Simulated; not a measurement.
# InS monolayer under uniaxial strain along a, the zigzag direction, with the width clamped

Aim: how do the optical modes of InS monolayer shift and split under this strain?

Main program and level: unnamed code; DFT PBEsol, scalar-relativistic, plane waves, PAW; PAW set soft_1.

Most raw output is cut from this account.

## 1. Set-up

The cell holds 4 atoms: 2 In and 2 S. Its edges and angles: a = 3.950 Å, b = 3.950 Å, c = 33.700 Å, α = 90.0°, β = 90.0°, γ = 120.0°. Vacuum lies along c. The height across the vacuum is the one that the program set for its solve, not the one typed.

As a file:

```cif
data_structure
_symmetry_space_group_name_H-M 'P 1'
_symmetry_Int_Tables_number 1
_cell_length_a 3.9500
_cell_length_b 3.9500
_cell_length_c 33.7000
_cell_angle_alpha 90.000
_cell_angle_beta 90.000
_cell_angle_gamma 120.000
_cell_volume 455.36
loop_
_atom_site_label
_atom_site_type_symbol
_atom_site_fract_x
_atom_site_fract_y
_atom_site_fract_z
_atom_site_occupancy
In1 In 0.33333 0.66667 0.36795 1
In2 In 0.33333 0.66667 0.28487 1
S3 S 0.66667 0.33333 0.39985 1
S4 S 0.66667 0.33333 0.25297 1
```

## 2. Bringing the structure to rest

Harmonic phonons are second derivatives at a point where the forces vanish, and they are wanted at zero stress, so atoms and cell are relaxed first. The program lengthens the typed cell of 22.0 Å along the normal to 33.7 Å, as its cut-off of the electrostatics needs, and moves no atom.

Input file input.yaml:

```yaml
crystal:
  lattice:
    - [3.95, 0.0, 0.0]
    - [-1.975, 3.4208, 0.0]
    - [0.0, 0.0, 22.0]
  atoms:
    - { symbol: In, position: [0.333333, 0.666667, 0.563636] }
    - { symbol: In, position: [0.333333, 0.666667, 0.436364] }
    - { symbol: S, position: [0.666667, 0.333333, 0.6125] }
    - { symbol: S, position: [0.666667, 0.333333, 0.3875] }
  periodic: [true, true, false]
kpoints:
  mp_grid: { grid: [9, 9, 1] }
hamiltonian:
  xc: pbesol
  pseudopotentials: { kind: paw, paw: { folder: soft_1 }, xc_functional: pbe }
scf:
  occupations: { method: gaussian, width: 0.02 }
output:
  forces: true
  stress: true
  eigenvalues: true
relax:
  adjacent_minimum: "off"
  f_tol: 0.005
  max_steps: 80
  cell: { stress_2d_tol: 0.02 }
```

Launch:

```sh
$ dft run input.yaml --threads 4 --pin off --max-ram 16384MiB --backend cpu --events-out ev --progress --plain --runs-dir out
```

Wall time 23 s (4 threads of Arm Neoverse V1, shared host); peak memory 0.72 GiB; 86 s of CPU time.

The steps of the relaxation:

```csv
step,energy less that of the first step (eV),largest force component (eV/Å),volume (Å³)
1,0.0000,0.3777,455.36
2,-0.0474,0.4321,437.33
3,-0.0603,0.0742,435.16
4,-0.0629,0.0071,431.33
5,-0.0630,0.0001,431.32
6*,-0.0623,0.0001,431.32
```

Relaxation steps marked * repeat the geometry before them on a plane-wave basis chosen anew for their cell, so energy and pressure can jump there.

The run keeps the 12 symmetry operations that it works with, so distortions that break them were not tested.

```csv
cell as run,before,after,change
a (Å),3.950,3.844,-2.7 %
b (Å),3.950,3.844,-2.7 %
```

The atoms that moved most (Å, along periodic axes as changes of fractional coordinates times the final cell, across vacuum about the mean position):

```csv
atom,dx,dy,dz,length
S4,0.000,0.000,-0.101,0.101
S3,0.000,0.000,0.101,0.101
In2,0.000,0.000,0.011,0.011
In1,0.000,0.000,-0.011,0.011
```

Final coordinates:

```xyz
4
Lattice="3.8443 0.0000 0.0000 -1.9222 3.3293 0.0000 0.0000 0.0000 33.7000" Properties=species:S:1:pos:R:3
In    0.0000    2.2195   12.3887
In    0.0000    2.2195    9.6113
S     1.9222    1.1098   13.5763
S     1.9222    1.1098    8.4237
```

This step gave:

```
gap on the k-mesh : 1.885 eV
area per atom     : 3.2 Å²
```

The relaxation ends with a largest force component of 1.3e-4 eV/Å.

## 3. Tight relaxation

Phonons need small forces and stress, so the relaxation is finished with tight tolerances on 9×9×1 k points.

Input file input.yaml:

```yaml
crystal:
  lattice:
    - [3.844339704, 0.0, 0.0]
    - [-1.922169852, 3.3292958445, 0.0]
    - [0.0, 0.0, 33.7]
  atoms:
    - { symbol: In, position: [0.3333333333, 0.6666666667, 0.3676168625] }
    - { symbol: In, position: [0.3333333333, 0.6666666667, 0.2852021286] }
    - { symbol: S, position: [0.6666666667, 0.3333333333, 0.4028575904] }
    - { symbol: S, position: [0.6666666667, 0.3333333333, 0.2499614007] }
  periodic: [true, true, false]
kpoints:
  mp_grid: { grid: [9, 9, 1] }
hamiltonian:
  xc: pbesol
  pseudopotentials: { kind: paw, paw: { folder: soft_1 }, xc_functional: pbe }
scf:
  occupations: { method: fixed }
output:
  forces: true
  stress: true
  eigenvalues: true
  write_density: true
  write_potential: true
  elf: true
  volumetric_format: npy
relax:
  adjacent_minimum: "off"
  f_tol: 0.001
  max_steps: 60
  cell: { stress_2d_tol: 0.002 }
```

Elapsed: 13 s, on 4 threads; peak memory 0.69 GiB; 49 s of CPU time.

Little changed from the start: no atom moved by 0.005 Å and no cell edge by 0.1 %.

Numbers from this step:

```yaml
gap_on_the_k_mesh: 1.886 eV
```

Electrostatic potential energy in the ac plane at fractional y = 0.333, with atoms of S within 0.2 Å of it. With pseudopotentials it is smooth inside the atoms' cores, unlike the true potential.

Ten even steps from '_' (-22 eV) to '@' (0 eV), each cell a mean:
```
@@@@@@@@@@@@@@@@@@@@@@@@@@@@
@@@@@@@@@@@@@@@@@@@@@@@@@@@@
@@@@@@@@@@@@@@@@@@@@@@@@@@@@
@@@@@@@@@@@@@@@@@@@@@@@@@@@@
@@@@@@@@@@@@@@@@@@@@@@@@@@@@
@@@@@@@@@@@@@@@@@@@@@@@@@@@@
@@@@@@@@@@@@@@@@@@@@@@@@@@@@
@@@@@@@@@@@@@@@@@@@@@@@@@@@@
@@@@@@@@@@@@@@@@@@@@@@@@@@@@
@@@@@@@@@@@@@@@@@@@@@@@@@@@@
@@@@@@@@@@@@@@@@@@@@@@@@@@@@
@@@@@@@@@@@@@@@@@@@@@@@@@@@@
@@@@@@@@@@@@@@@@@@@@@@@@@@@@
@@@@@@@@@@@@%%**++++++**##@@
############==..________--**
##******####%%%%%%%%%%%%%%%%
####**####%%%%%%@@@@@@%%%%%%
##********##++::......::==**
@@@@@@@@@@%%##==------==**%%
@@@@@@@@@@@@@@@@@@@@@@@@@@@@
@@@@@@@@@@@@@@@@@@@@@@@@@@@@
@@@@@@@@@@@@@@@@@@@@@@@@@@@@
@@@@@@@@@@@@@@@@@@@@@@@@@@@@
@@@@@@@@@@@@@@@@@@@@@@@@@@@@
```
Columns run along a (3.8 Å; values clipped at the 3rd and 97th percentile), rows up along c (33.7 Å). Atoms in or near the plane, at fractional coordinates: S at (0.67, 0.40), S at (0.67, 0.25).

ELF in the ac plane at fractional y = 0.333, with atoms of S within 0.2 Å of it. It is the smooth field of the valence electrons, not physical close to the nuclei.

Values, 24 rows by 14 columns, each cell a mean:
```
0.00 0.00 0.00 0.00 0.00 0.00 0.00 0.00 0.00 0.00 0.00 0.00 0.00 0.00
0.00 0.00 0.00 0.00 0.00 0.00 0.00 0.00 0.00 0.00 0.00 0.00 0.00 0.00
0.00 0.00 0.00 0.00 0.00 0.00 0.00 0.00 0.00 0.00 0.00 0.00 0.00 0.00
0.00 0.00 0.00 0.00 0.00 0.00 0.00 0.00 0.00 0.00 0.00 0.00 0.00 0.00
0.00 0.00 0.00 0.00 0.00 0.00 0.00 0.00 0.00 0.00 0.00 0.00 0.00 0.00
0.00 0.00 0.00 0.00 0.00 0.00 0.00 0.00 0.00 0.00 0.00 0.00 0.00 0.00
0.00 0.00 0.00 0.00 0.00 0.00 0.00 0.00 0.00 0.00 0.00 0.00 0.00 0.00
0.00 0.00 0.00 0.00 0.00 0.00 0.00 0.00 0.00 0.00 0.00 0.00 0.00 0.00
0.00 0.00 0.00 0.00 0.00 0.00 0.00 0.00 0.00 0.00 0.00 0.00 0.00 0.00
0.00 0.00 0.00 0.00 0.00 0.00 0.00 0.00 0.00 0.00 0.00 0.00 0.00 0.00
0.00 0.00 0.00 0.00 0.00 0.00 0.00 0.00 0.00 0.00 0.00 0.00 0.00 0.00
0.00 0.00 0.00 0.00 0.00 0.00 0.00 0.00 0.00 0.00 0.00 0.00 0.00 0.00
0.02 0.00 0.00 0.00 0.01 0.04 0.10 0.16 0.20 0.22 0.21 0.18 0.12 0.07
0.29 0.09 0.02 0.05 0.21 0.50 0.68 0.80 0.82 0.82 0.82 0.81 0.74 0.59
0.41 0.22 0.14 0.17 0.33 0.60 0.76 0.75 0.52 0.35 0.43 0.68 0.79 0.69
0.25 0.28 0.30 0.29 0.26 0.23 0.22 0.24 0.25 0.26 0.26 0.24 0.22 0.22
0.28 0.33 0.35 0.34 0.30 0.23 0.17 0.14 0.14 0.14 0.14 0.14 0.15 0.20
0.35 0.21 0.17 0.19 0.30 0.51 0.68 0.71 0.56 0.45 0.50 0.67 0.72 0.60
0.37 0.13 0.04 0.07 0.27 0.59 0.76 0.83 0.77 0.71 0.74 0.82 0.80 0.68
0.04 0.01 0.00 0.00 0.02 0.09 0.18 0.28 0.33 0.35 0.34 0.30 0.22 0.13
0.00 0.00 0.00 0.00 0.00 0.00 0.00 0.00 0.01 0.01 0.01 0.01 0.00 0.00
0.00 0.00 0.00 0.00 0.00 0.00 0.00 0.00 0.00 0.00 0.00 0.00 0.00 0.00
0.00 0.00 0.00 0.00 0.00 0.00 0.00 0.00 0.00 0.00 0.00 0.00 0.00 0.00
0.00 0.00 0.00 0.00 0.00 0.00 0.00 0.00 0.00 0.00 0.00 0.00 0.00 0.00
```
Columns run along a (3.8 Å), rows up along c (33.7 Å). Atoms in or near the plane, at fractional coordinates: S at (0.67, 0.40), S at (0.67, 0.25).

Valence density in the ac plane at fractional y = 0.333, with atoms of S within 0.2 Å of it. It is the smooth field of the valence electrons, not physical close to the nuclei.

Values in units of 1e-1 e/Å³, 24 rows by 14 columns, each cell a mean:
```
0.0 0.0 0.0 0.0 0.0 0.0 0.0 0.0 0.0 0.0 0.0 0.0 0.0 0.0
0.0 0.0 0.0 0.0 0.0 0.0 0.0 0.0 0.0 0.0 0.0 0.0 0.0 0.0
0.0 0.0 0.0 0.0 0.0 0.0 0.0 0.0 0.0 0.0 0.0 0.0 0.0 0.0
0.0 0.0 0.0 0.0 0.0 0.0 0.0 0.0 0.0 0.0 0.0 0.0 0.0 0.0
0.0 0.0 0.0 0.0 0.0 0.0 0.0 0.0 0.0 0.0 0.0 0.0 0.0 0.0
0.0 0.0 0.0 0.0 0.0 0.0 0.0 0.0 0.0 0.0 0.0 0.0 0.0 0.0
0.0 0.0 0.0 0.0 0.0 0.0 0.0 0.0 0.0 0.0 0.0 0.0 0.0 0.0
0.0 0.0 0.0 0.0 0.0 0.0 0.0 0.0 0.0 0.0 0.0 0.0 0.0 0.0
0.0 0.0 0.0 0.0 0.0 0.0 0.0 0.0 0.0 0.0 0.0 0.0 0.0 0.0
0.0 0.0 0.0 0.0 0.0 0.0 0.0 0.0 0.0 0.0 0.0 0.0 0.0 0.0
0.0 0.0 0.0 0.0 0.0 0.0 0.0 0.0 0.0 0.0 0.0 0.0 0.0 0.0
0.0 0.0 0.0 0.0 0.0 0.0 0.0 0.0 0.0 0.0 0.0 0.0 0.0 0.0
0.0 0.0 0.0 0.0 0.0 0.0 0.0 0.0 0.1 0.1 0.1 0.0 0.0 0.0
0.5 0.3 0.2 0.2 0.4 0.9 1.8 3.5 4.7 5.2 5.0 4.0 2.4 1.2
2.2 1.6 1.5 1.6 1.9 3.2 5.5 8.7 8.6 6.7 7.7 9.0 6.8 4.0
1.4 1.7 2.0 1.9 1.6 1.2 1.1 1.1 1.1 1.2 1.1 1.1 1.0 1.1
1.1 1.4 1.6 1.6 1.3 1.0 0.8 0.6 0.6 0.6 0.6 0.6 0.7 0.8
2.3 1.9 1.9 1.9 2.1 3.0 4.8 7.3 7.3 6.1 6.8 7.5 5.7 3.6
0.8 0.4 0.3 0.4 0.7 1.5 2.9 5.4 6.4 6.3 6.4 5.9 3.8 2.0
0.0 0.0 0.0 0.0 0.0 0.0 0.1 0.1 0.1 0.2 0.1 0.1 0.1 0.1
0.0 0.0 0.0 0.0 0.0 0.0 0.0 0.0 0.0 0.0 0.0 0.0 0.0 0.0
0.0 0.0 0.0 0.0 0.0 0.0 0.0 0.0 0.0 0.0 0.0 0.0 0.0 0.0
0.0 0.0 0.0 0.0 0.0 0.0 0.0 0.0 0.0 0.0 0.0 0.0 0.0 0.0
0.0 0.0 0.0 0.0 0.0 0.0 0.0 0.0 0.0 0.0 0.0 0.0 0.0 0.0
```
Columns run along a (3.8 Å), rows up along c (33.7 Å). Atoms in or near the plane, at fractional coordinates: S at (0.67, 0.40), S at (0.67, 0.25).

The largest force component left is 0.27 meV/Å, within the tolerances set.

## 4. Modes at rest

The force constants come from the linear response of the density to a displacement.

The modes at rest are the reference of the series.

input.yaml, the sections that differ from step 3:

```yaml
crystal:
  lattice:
    - [3.844201171, 0.0, 0.0]
    - [-1.9221005855, 3.3291758713, 0.0]
    - [0.0, 0.0, 33.7]
  atoms:
    - { symbol: In, position: [0.3333333333, 0.6666666667, 0.36761857] }
    - { symbol: In, position: [0.3333333333, 0.6666666667, 0.2852004211] }
    - { symbol: S, position: [0.6666666667, 0.3333333333, 0.4028629419] }
    - { symbol: S, position: [0.6666666667, 0.3333333333, 0.2499560492] }
  periodic: [true, true, false]
output:
  eigenvalues: true
phonons:
  method: dfpt
# kpoints, hamiltonian, scf: as in step 3
# relax: removed
```

Run time: 70 s. Hardware: 4 threads; peak memory 1.4 GiB.

Numbers from this step:

| Property | Result |
| --- | --- |
| sum-rule residual before enforcement | 3.09e-5 eV/Å² |
| point group | -6m2 |
| highest optical mode at the zone centre (no LO-TO term) | 289.7 cm⁻¹ |
| lowest optical zone-centre mode | 42.25 cm⁻¹ |

Without the LO-TO term. Patterns of degenerate modes are one choice out of their space. The modes at Γ (shares of kinetic energy by element, %):

```csv
mode,frequency (cm⁻¹),symmetry,In %,S %
1,0.0,acoustic,78,22
2,0.0,acoustic,78,22
3,0.0,acoustic,78,22
4,42.2,E'',81,19
5,42.2,E'',81,19
6,134.8,A1',67,33
7,250.0,E'',19,81
8,250.0,E'',19,81
9,252.1,E',22,78
10,252.1,E',22,78
11,281.7,A2'',22,78
12,289.7,A1',33,67
```

Displacements in mode 4 (42.2 cm⁻¹), the largest set to 1:
```
In1  0.40 -1.00  0.00
In2 -0.40  1.00  0.00
S3   0.37 -0.92  0.00
S4  -0.37  0.92  0.00
```

Displacements in mode 9 (252.1 cm⁻¹), the largest set to 1:
```
In1  0.03 -0.28  0.00
In2  0.03 -0.28  0.00
S3  -0.11  1.00  0.00
S4  -0.11  1.00  0.00
```

Before it was imposed, the acoustic sum rule was missed by 3.1e-5 eV/Å². Small misses are needed for a sound result but don't prove that mesh and cutoff are converged. The lowest optical mode is real, 42.2 cm⁻¹.

## 5. Relaxation of a member: uniaxial strain of +5 % along a, the zigzag direction, with the width clamped

The cell takes a uniaxial strain of +5 % along a, the zigzag direction, with the width clamped. The cell is held, and the atoms relax in it.

input.yaml, the sections that differ from step 4:

```yaml
crystal:
  lattice:
    - [4.0364112295, 0.0, 0.0]
    - [-2.0182056148, 3.3291758713, 0.0]
    - [0.0, 0.0, 33.7]
  atoms:
    - { symbol: In, position: [0.3309721124, 0.6619442248, 0.3676830263] }
    - { symbol: In, position: [0.3309721124, 0.6619442248, 0.2851359648] }
    - { symbol: S, position: [0.6690278876, 0.3380557752, 0.4015686213] }
    - { symbol: S, position: [0.6690278876, 0.3380557752, 0.2512503698] }
  periodic: [true, true, false]
output:
  forces: true
  stress: true
  eigenvalues: true
relax:
  adjacent_minimum: "off"
  f_tol: 0.001
  max_steps: 60
# kpoints, hamiltonian, scf: as in step 4
# phonons: removed
```

The job ended after 32 s (4 threads; peak memory 0.79 GiB; 2.1 min of CPU time).

Relaxation path:

```csv
step,energy less that of the first step (eV),largest force component (eV/Å)
1,0.0000,0.0736
2,-0.0008,0.0450
3,-0.0011,0.0066
4,-0.0011,0.0015
5,-0.0011,0.0000
```

The run keeps the 4 symmetry operations that it works with, so distortions that break them were not tested.

The atoms that moved most (Å):

```csv
atom,dx,dy,dz,length
S4,0.000,0.004,0.011,0.012
S3,0.000,0.004,-0.011,0.012
```

The relaxed structure:

```xyz
4
Lattice="4.0364 0.0000 0.0000 -2.0182 3.3292 0.0000 0.0000 0.0000 33.7000" Properties=species:S:1:pos:R:3
In    0.0000    2.2001   12.3914
In    0.0000    2.2001    9.6086
S     2.0182    1.1291   13.5217
S     2.0182    1.1291    8.4783
```

This step gave:

```yaml
gap_on_the_k_mesh: 1.430 eV
area_per_atom: 3.359 Å²
```

The largest force component left is 0.024 meV/Å.

## 6. Zone-centre modes of the member: uniaxial strain of +5 % along a, the zigzag direction, with the width clamped

The zone-centre modes follow for uniaxial strain of +5 % along a, the zigzag direction, with the width clamped.

input.yaml, the sections that differ from step 5:

```yaml
crystal:
  lattice:
    - [4.0364112295, 0.0, 0.0]
    - [-2.0182056148, 3.3291758713, 0.0]
    - [0.0, 0.0, 33.7]
  atoms:
    - { symbol: In, position: [0.3304249952, 0.6608499903, 0.3676987681] }
    - { symbol: In, position: [0.3304249952, 0.6608499903, 0.285120223] }
    - { symbol: S, position: [0.6695750048, 0.3391500097, 0.4012366693] }
    - { symbol: S, position: [0.6695750048, 0.3391500097, 0.2515823218] }
  periodic: [true, true, false]
output:
  eigenvalues: true
phonons:
  method: dfpt
# kpoints, hamiltonian, scf: as in step 5
# relax: removed
```

Wall time 99 s (4 threads); peak memory 1.5 GiB; 6.3 min of CPU time.

Numbers from this step:

```yaml
sum_rule_residual_before_enforcement: 3.73e-5 eV/Å²
point_group: mm2
highest_optical_mode_at_the_zone_centre_no_lo_to_term: 274.3 cm⁻¹
lowest_optical_zone_centre_mode: 41.46 cm⁻¹
```

Without the LO-TO term. Patterns of degenerate modes are one choice out of their space. The modes at Γ (shares of kinetic energy by element, %):

```csv
mode,frequency (cm⁻¹),symmetry,In %,S %
1,0.0,acoustic,78,22
2,0.0,acoustic,78,22
3,0.0,acoustic,78,22
4,41.5,B1,81,19
5,42.9,A2,82,18
6,133.2,A1,65,35
7,238.3,A2,18,82
8,240.5,B2,22,78
9,241.6,B1,19,81
10,243.9,A1,23,77
11,265.9,B1,22,78
12,274.3,A1,35,65
```

Displacements in mode 4 (41.5 cm⁻¹), the largest set to 1:
```
In1  0.00  1.00  0.00
In2  0.00 -1.00  0.00
S3   0.00  0.92  0.00
S4   0.00 -0.92  0.00
```

Displacements in mode 8 (240.5 cm⁻¹), the largest set to 1:
```
In1 -0.28  0.00  0.00
In2 -0.28  0.00  0.00
S3   1.00  0.00  0.00
S4   1.00  0.00  0.00
```

The lowest optical mode is real, 41.5 cm⁻¹, and the highest lies at 274.3 cm⁻¹.

For the highest optical mode at the zone centre (no LO-TO term), step 4 gave 290 cm⁻¹; this run, with strain 5 %, gives 274 cm⁻¹ (-5 %).

(Part 1 of 2 ends here.)

[Logs are printed without paths, hosts, clocks, repeated set-up lines and the standing remarks that a program may print on its own settings, such as how far it seeks lower states.]

[Hosts, paths, dates, database ids (printed as entryN), source tags and the programs' standing remarks are cut or masked in the printed files.]
